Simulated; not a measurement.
# Os chain started as a dimerised line: period, moment and channels by functional, part 2 of 4

How many channels does the Os chain started as a dimerised line carry, and how sure is the answer?

DFT PBE, plane waves, PAW; relaxation of a chain's period (the session's first sound run).

So far. Step 2 (Relaxing the period, level PBE, cutoff 420 eV): The cell's length comes to 4.486 Å with no moment. The two atoms stand evenly on a line, so the true period is half of it. That is -18 % against the start, more than a small adjustment.

## (3) The perfect wire, level PBE, cutoff 420 eV

This step: DFT PBE, plane waves, PAW; channels and complex bands of a perfect chain.

At the relaxed period the Bloch states of the perfect chain are found at each energy: those that move forward count the open channels, and those that decay describe how a disturbance dies away inside the wire itself. An energy step of 0.035 eV is under the 0.039 eV that the program asks for its thermal average at 300 K.

Input file input.yaml:

```yaml
crystal:
  lattice:
    - [7.5, 0.0, 0.0]
    - [0.0, 7.5, 0.0]
    - [0.0, 0.0, 4.4864354918]
  atoms:
    - { symbol: Os, position: [0.5, 0.5, 0.974990402] }
    - { symbol: Os, position: [0.5, 0.5, 0.475009598] }
kpoints:
  mp_grid: { grid: [1, 1, 18] }
  band_path: { path: ["Γ", Z], npoints: 60 }
scf:
  occupations: { method: fermi_dirac, width: 0.05 }
hamiltonian:
  xc: pbe
output:
  transmission:
    e_range: [-2, 2]
    de: 0.035
    kmesh: [1, 1]
    reduced_basis: true
    leads: [[0, 0]]
  dos: { projected: true, e_range: [-6, 4] }
  write_potential: true
  write_density: true
  volumetric_format: npy
  elf: true
```

The run is started by

```bash
$ dft run input.yaml --threads 4 --pin off --max-ram 8192MiB --backend cpu --events-out ev --progress --plain --runs-dir out
```

Numbers of over 12 decimals in the logs are rounded to 6 here.

The program printed:

```text
Warning: the atoms were moved onto the symmetric positions of the space group found under crystal.symmetry.tolerance 1.0e-5 (fractional; no operation is sought that the atoms, as they stand in a round, miss by more than twice it, and no atom is moved by as much as it), and the run uses the moved positions. Before a round's move an operation carried an atom to 8.61e-5 Å from where it should land, the largest such dist [...]
[...]
Crystal: 2 atoms, lattice volume = 252.362 Å³
Basis set: ecut = 420 eV, 4975 PW (Γ)
Bands: 20, of which v1, the nominal top of the filled ones, is band 16 counted from 1 (15 counted from 0)
Symmetry: 32 space group operations
[...]
k-points: 10 of 18
[...]
SCF iter   1: F=—  HF=-22759.241773 eV  |F-HF|=—  |Δ(HF+E_count)|=         —  Δρ=1.16e-2  dr2=2.34e-1  ethr=1.77e-3  ⟨swp⟩=6.2  Hψ=2054  notcnv=0
automatic band count: the SCF goes on with 24 bands, as 20 were too few: the levels above may hold too much charge
[...]
SCF iter   2: F=—  HF=-22759.222908 eV  |F-HF|=—  |Δ(HF+E_count)|=   1.89e-2  Δρ=8.25e-3  dr2=1.41e-1  ethr=7.30e-4  ⟨swp⟩=3.6  Hψ=615  notcnv=0  defer=13
[...]
SCF iter   7: F=-22759.185488 eV  HF=-22759.185488 eV  |F-HF|=4.97e-8  |Δ(HF+E_count)|=   1.84e-7  Δρ=5.68e-6  dr2=6.70e-8  ethr=3.13e-10  ⟨swp⟩=7.8  Hψ=777  notcnv=0
SCF 1 converged in 7 iterations: F = -22759.185488 eV  dr2 = 6.70e-8
[...]
NSCF: frozen V_eff on 61 k-points
transmission: 6 of 36 steps passed
transmission: 12 of 36 steps passed
[...]
transmission: 36 of 36 steps passed
WARN: The output density's exchange-correlation potential varies sharply where the density is thin. Do not read a vacuum level from v_tot or v_xc, or from such a field of the output density. On a cell that repeats whose density bears no net charge and no dipole along the vacuum's axis use v_es (v_loc + v_h of the components); under efield.dipole_correction with no amplitude use v_es + v_field, which holds any externa [...]
SCF converged after 7 iterations
Free energy (F): -22759.185488 eV
[...]
Internal energy: -22759.142300 eV  (E = F + TS)
E sigma→0 (E₀):  -22759.163894 eV
Entropy (-TS):   -0.043188 eV (-21.594 meV/atom)
Fermi energy:    -1.927830 eV
[...]
--- Band table (eV; the first three rows and the last of 10) ---
  k-point 0: bands = [... 12 lower, -3.4230, -3.4138, -1.4749, -1.4738, -0.4365, 0.7450, 0.7450, 1.5623, ... 4 higher]
  k-point 1: bands = [... 12 lower, -3.4106, -3.4016, -1.4930, -1.4920, -0.4884, 0.5763, 0.5763, 1.6736, ... 4 higher]
  k-point 2: bands = [... 12 lower, -3.3739, -3.3650, -1.5466, -1.5453, -0.6375, 0.1963, 0.1963, 1.8910, ... 4 higher]
  k-point 9: bands = [... 12 lower, -3.2207, -3.2207, -2.7638, -2.7638, -2.5431, -2.5431, -2.5380, -2.5380, ... 4 higher]
--- Transmission ---
  basis      : 497 plane waves across, 6 finite elements along
  points     : 1, standing for a mesh of 1 x 1
  filling    : by the input's occupations and mesh, since the crystals that have channels conduct as metals do. If one of these is a semiconductor, that mesh has misplaced its level
  energies   : 115 from -2.000000 to 1.990000 eV about the Fermi level, 0.035000 eV apart; the leads are filled to 0.000000 eV, and channels, transmission and decay are at -0.005000 eV
  crystal 0  : Os2, at the sites [0, 0], period 4.4864 Å: whole cells are its period
    offset         : up to 0.0000 Å between an atom of the period and one for which it stands
    filled         : 28.5 meV under the level at which it is neutral
    channels       : 6.000000e0 a spin
    conductance    : 8.2646e14 S/m² at 300 K; may be off by some 0.0 % by where its bands' edges are placed, 0.0 % from the distance to neutral
```

Elapsed: 17 s, on 4 threads of Arm Neoverse V2, shared host; peak memory 0.56 GiB; 59 s of CPU time.

Numbers from this step:

```
energy at zero smearing                                  : -22759.1639 eV
channels at the energy nearest the Fermi level, one spin : 6
conductance of the lead as this run defines it           : 6.000 G₀
band gap                                                 : 0 eV
```

Open channels of the lead, one spin against energy, zero at the Fermi level:

energy (eV), open channels of the lead, one spin and a bar from the least value:
```
   -2.000       4.00 ##########
   -1.895       4.00 ##########
   -1.790       4.00 ##########
   -1.685       4.00 ##########
   -1.615       4.00 ##########
   -1.510       4.00 ##########
   -1.405       6.00 ##############################
   -1.300       6.00 ##############################
   -1.195       6.00 ##############################
   -1.090       6.00 ##############################
   -0.985       6.00 ##############################
   -0.915       6.00 ##############################
   -0.810       6.00 ##############################
   -0.705       6.00 ##############################
   -0.600       6.00 ##############################
   -0.495       6.00 ##############################
   -0.390       6.00 ##############################
   -0.285       6.00 ##############################
   -0.215       6.00 ##############################
   -0.110       6.00 ##############################
   -0.005       6.00 ##############################
    0.100       6.00 ##############################
    0.205       6.00 ##############################
    0.310       6.00 ##############################
    0.415       6.00 ##############################
    0.485       4.00 ##########
    0.590       4.00 ##########
    0.695       4.00 ##########
    0.800       4.00 ##########
    0.905       4.00 ##########
    1.010       4.00 ##########
    1.115       4.00 ##########
    1.185       4.00 ##########
    1.290       4.00 ##########
    1.395       4.00 ##########
    1.500       3.00 
    1.605       3.00 
    1.710       3.00 
    1.815       3.00 
    1.885       3.00
```

The slowest values at each energy, most degenerate partners merged, listed up to 1.5 1/Å. The Im kz of the slowest decaying states by energy, zero at the Fermi level:

```
energy (eV)  decay 1 (Å⁻¹)  decay 2 (Å⁻¹)  decay 3 (Å⁻¹)  decay 4 (Å⁻¹)
     -2.000          0.485          0.490           1.30           1.35
     -1.790          0.374          0.381           1.28           1.33
     -1.615          0.241          0.250           1.26           1.32
     -1.405           1.24           1.29           1.45              -
     -1.195           1.21           1.27           1.43              -
     -0.985           1.19           1.25           1.41              -
     -0.810           1.17           1.23           1.39              -
     -0.600           1.15           1.21           1.37              -
     -0.390           1.12           1.19           1.35              -
     -0.215           1.10           1.17           1.33              -
     -0.005           1.08           1.14           1.31           1.48
      0.205           1.05           1.12           1.29           1.46
      0.415           1.02           1.09           1.27           1.44
      0.590          0.209          0.210           1.00           1.07
      0.800          0.326          0.326          0.972           1.04
      1.010          0.403          0.403          0.943           1.02
      1.185          0.453          0.454          0.919          0.994
      1.395          0.503          0.504          0.889          0.965
      1.605          0.113          0.545          0.546          0.857
      1.815          0.186          0.581          0.581          0.825
```

The electronic bands at the labelled points (eV, zero at the Fermi level):

```
  point  band 11  band 12  band 13  band 14  band 15  band 16  band 17  band 18
      Γ    -4.36    -2.34    -1.50    -1.49     0.45     0.45     1.49     2.67
halfway    -3.67    -1.95    -1.25    -1.24     0.11     0.12     0.62     0.82
      Z    -1.77    -1.77    -1.29    -1.29    -0.84    -0.84    -0.62    -0.62
```

ELF in the ca plane at fractional y = 0.500, with atoms of Os within 0.2 Å of it. It is the smooth field of the valence electrons, not physical close to the nuclei.

Ten even steps from '_' (0.00) to '@' (0.66), each cell a mean:
```
____________________________
____________________________
____________________________
............................
::::::::::::::::::::::::::::
------==------------==------
====++++++========++++++====
====++**++========++**++====
**++++**++++****++++**++++**
@@%%++++++%%@@@@%%++++++%%@@
%%@@**++##@@%%%%@@**++##@@%%
##@@##++##@@****@@##++##@@**
@@@@**++**@@@@@@@@**++**@@@@
%%**++++++**%%%%**++++++**%%
====++**++========++**++====
====++**++========++**++====
--========------========----
::::::--::::::::::::--::::::
............................
____________________________
____________________________
____________________________
____________________________
```
Columns run along c (4.5 Å), rows up along a (7.5 Å). Atoms in or near the plane, at fractional coordinates: Os at (0.97, 0.50), Os at (0.48, 0.50).

Electrostatic potential energy in the ca plane at fractional y = 0.500, with atoms of Os within 0.2 Å of it. With pseudopotentials it is smooth inside the atoms' cores, unlike the true potential.

Values in eV, 23 rows by 14 columns, each cell a mean:
```
  4   4   4   4   4   4   4   4   4   4   4   4   4   4
  4   4   4   4   4   4   4   4   4   4   4   4   4   4
  4   4   4   4   4   4   4   4   4   4   4   4   4   4
  3   3   3   3   3   3   3   3   3   3   3   3   3   3
  3   3   3   3   3   3   3   3   3   3   3   3   3   3
  2   3   3   3   3   3   2   2   3   3   3   3   3   2
  0   1   2   2   2   1   0   0   1   2   2   2   1   0
 -5  -3  -1   0  -1  -3  -5  -5  -3  -1   0  -1  -3  -5
-24 -15  -6  -3  -7 -16 -24 -24 -15  -6  -3  -7 -16 -24
-49 -38 -19 -10 -20 -39 -49 -49 -38 -19 -10 -21 -39 -49
-58 -51 -30 -16 -32 -52 -59 -58 -51 -30 -16 -33 -52 -59
-59 -53 -33 -18 -34 -55 -59 -59 -54 -32 -18 -35 -54 -59
-54 -44 -24 -12 -25 -45 -55 -54 -44 -23 -12 -26 -45 -55
-35 -25 -11  -6 -12 -26 -36 -35 -25 -11  -6 -12 -26 -36
-10  -6  -2  -1  -2  -6 -10 -10  -6  -2  -1  -3  -7 -10
 -1   0   1   2   1   0  -1  -1   0   1   2   1   0  -1
  2   2   3   3   3   2   2   2   2   3   3   3   2   2
  3   3   3   3   3   3   3   3   3   3   3   3   3   3
  3   3   3   3   3   3   3   3   3   3   3   3   3   3
  3   3   3   4   3   3   3   3   3   3   4   3   3   3
  4   4   4   4   4   4   4   4   4   4   4   4   4   4
  4   4   4   4   4   4   4   4   4   4   4   4   4   4
  4   4   4   4   4   4   4   4   4   4   4   4   4   4
```
Columns run along c (4.5 Å; values clipped at the 3rd and 97th percentile), rows up along a (7.5 Å). Atoms in or near the plane, at fractional coordinates: Os at (0.97, 0.50), Os at (0.48, 0.50).

Valence density in the ca plane at fractional y = 0.500, with atoms of Os within 0.2 Å of it. It is the smooth field of the valence electrons, not physical close to the nuclei.

Ten even steps from '_' (0.0 e/Å³) to '@' (7.8 e/Å³), each cell a mean:
```
____________________________
____________________________
____________________________
____________________________
____________________________
____________________________
____________________________
____________________________
..________......________....
**--..__..--****--..__..--**
@@**::..::**@@@@**::..::**@@
@@##::..::##@@@@##::..::##@@
##==......==####==......==##
--..______..----..______..--
____________________________
____________________________
____________________________
____________________________
____________________________
____________________________
____________________________
____________________________
____________________________
```
Columns run along c (4.5 Å), rows up along a (7.5 Å). Atoms in or near the plane, at fractional coordinates: Os at (0.97, 0.50), Os at (0.48, 0.50).

By hand: the program gives 8.2646 × 10^14 S/m² over the cell's cross-section of 56.25 Å² = 5.625 × 10^-19 m², so one cell conducts 4.649 × 10^-4 S. Divided by G0 = 2e²/h = 7.748 × 10^-5 S this is 6.00 G0, a resistance of 2.15 kΩ.

At the computed energy nearest the Fermi level there are 6 channels a spin, and the thermal average gives 6.00 G₀.

## (4) Relaxing the period

This step: DFT PBEsol, plane waves, PAW; relaxation of a chain's period.

The relaxation is repeated under another functional. PBEsol weakens PBE's gradient terms and usually lands between LDA and PBE.

Input file input.yaml:

```yaml
crystal:
  lattice:
    - [7.5, 0.0, 0.0]
    - [0.0, 7.5, 0.0]
    - [0.0, 0.0, 5.472]
  atoms:
    - { symbol: Os, position: [0.5, 0.5, 0.0], spin: 1.5 }
    - { symbol: Os, position: [0.5, 0.5, 0.45], spin: 1.5 }
magnetization:
  spin_polarized: true
kpoints:
  mp_grid: { grid: [1, 1, 15] }
scf:
  occupations: { method: fermi_dirac, width: 0.05 }
hamiltonian:
  xc: pbesol
relax:
  cell: { fix: [a, b, alpha, beta, gamma] }
  max_steps: 60
```

The program printed:

```text
[...]
Crystal: 2 atoms, lattice volume = 307.800 Å³
Basis set: ecut = 420 eV, 6059 PW (Γ), exchange–correlation on 108×108×80 points (8 copies of the dense FFT grid, shifted against one another)
Bands: 22, of which v1, the nominal top of the filled ones, is band 16 counted from 1 (15 counted from 0)
Symmetry: 16 space group operations
[...]
0.000000      -0.132707       0.000000
        0.000000       0.000000      -0.026790
  P = ⅓ Tr σ = -0.0974 GPa (-0.974 kbar)
--- Relaxed structure (10 steps of the walk, 8 accepted, 1 SCFs on fresh bases) ---
[...]
cell:  # Å, volume = 250.0497 Å³
    - [7.5, 0.0, 0.0]
    - [0.0, 7.5, 0.0]
    - [0.0, 0.0, 4.445328]
  atoms:
    - { symbol: Os, position: [0.5, 0.5, -0.025032] }
    - { symbol: Os, position: [0.5, 0.5, 0.475032] }
[key lines of the parts left out:]
SCF converged after 8 iterations
Magnetization: -0.0000 μB (16.0000 up, 16.0000 down)
Free energy (F): -22491.137801 eV
Fermi energy:    -1.962373 eV
```

Run time: 23 s. Hardware: 4 threads; peak memory 0.59 GiB; 84 s of CPU time.

Relaxation path:

```
step  energy less that of the first step (eV)  largest force component (eV/Å)  pressure (GPa)  volume (Å³)
   1                                   0.0000                          2.2950           -2.71       307.80
   2                                  -1.0526                          1.4238           -2.05       292.81
   3                                  -0.1106                         13.6125            4.05       277.82
   4                                  -1.2682                          0.4808           -1.62       285.50
   5                                  -1.4556                          0.0400           -1.35       277.81
   6                                  -1.7470                          1.0702           -1.07       266.40
   7                                  -2.0701                          2.4866            0.00       251.21
   8                                  -1.5425                          4.0213            4.16       236.20
   9                                  -2.1829                          0.2236            0.16       249.10
  10                                  -2.1859                          0.0078           -0.10       250.05
 11*                                  -2.1839                          0.0078           -0.10       250.05
```

Relaxation steps marked * repeat the geometry before them on a plane-wave basis chosen anew for their cell, so energy and pressure can jump there. Relaxation steps 3, 8 were tried and not accepted.

The run keeps the 16 symmetry operations that it works with, so distortions that break them were not tested.

```
cell as run  before  after   change
      c (Å)   5.472  4.445  -18.8 %
```

The atoms that moved most (Å, along periodic axes as changes of fractional coordinates times the final cell, across vacuum about the mean position):

```
atom     dx     dy      dz  length
 Os1  0.000  0.000  -0.111   0.111
 Os2  0.000  0.000   0.111   0.111
```

Final coordinates:

```xyz
2
Lattice="7.5000 0.0000 0.0000 0.0000 7.5000 0.0000 0.0000 0.0000 4.4453" Properties=species:S:1:pos:R:3
Os    3.7500    3.7500   -0.1113
Os    3.7500    3.7500    2.1117
```

The cell's length comes to 4.445 Å, -0.9 % against the first run, with no moment. The two atoms stand evenly on a line, so the true period is half of it. That is -19 % against the start, more than a small adjustment.

The cell shrank by 18.8 % in its periodic edges. First to last step the energy falls by 2.184 eV, across changes of basis; the largest move, 0.11 Å, is that of Os1 and 1 other atom alike.

## (5) The wire at its relaxed period, level PBEsol, cutoff 420 eV

This step: DFT PBEsol, plane waves, PAW; channels and complex bands of a perfect chain.

The channels are counted again under PBEsol, at the period that it gave.

Input file input.yaml:

```yaml
crystal:
  lattice:
    - [7.5, 0.0, 0.0]
    - [0.0, 7.5, 0.0]
    - [0.0, 0.0, 4.4453283378]
  atoms:
    - { symbol: Os, position: [0.5, 0.5, 0.974968086] }
    - { symbol: Os, position: [0.5, 0.5, 0.475031914] }
kpoints:
  mp_grid: { grid: [1, 1, 18] }
  band_path: { path: ["Γ", Z], npoints: 60 }
scf:
  occupations: { method: fermi_dirac, width: 0.05 }
hamiltonian:
  xc: pbesol
output:
  transmission:
    e_range: [-2, 2]
    de: 0.035
    kmesh: [1, 1]
    reduced_basis: true
    leads: [[0, 0]]
  dos: { projected: true, e_range: [-6, 4] }
```

The program printed:

```text
[...]
Crystal: 2 atoms, lattice volume = 250.050 Å³
Basis set: ecut = 420 eV, 4951 PW (Γ)
Bands: 20, of which v1, the nominal top of the filled ones, is band 16 counted from 1 (15 counted from 0)
Symmetry: 16 space group operations
[...]
k-points: 10 of 18
[...]
k-point 9: bands = [... 12 lower, -3.2446, -3.2421, -2.8316, -2.8309, -2.6075, -2.6063, -2.6027, -2.6014, ... 4 higher]
--- Transmission ---
  basis      : 497 plane waves across, 6 finite elements along
  points     : 1, standing for a mesh of 1 x 1
[...]
crystal 0  : Os2, at the sites [0, 0], period 4.4453 Å: whole cells are its period
[...]
filled         : 27.2 meV under the level at which it is neutral
    channels       : 6.000000e0 a spin
[...]
[key lines of the parts left out:]
SCF converged after 8 iterations
Free energy (F): -22491.119585 eV
Fermi energy:    -1.962641 eV
```

Elapsed: 17 s, on 4 threads; peak memory 0.55 GiB; 60 s of CPU time.

At the computed energy nearest the Fermi level there are 6 channels a spin, and the thermal average gives 6.00 G₀.

(Continued in part 3 of 4.)

[Logs are printed without paths, hosts, clocks, repeated set-up lines and the standing remarks that a program may print on its own settings, such as how far it seeks lower states.]

[Hosts, paths, dates, database ids (printed as entryN), source tags and the programs' standing remarks are cut or masked in the printed files.]
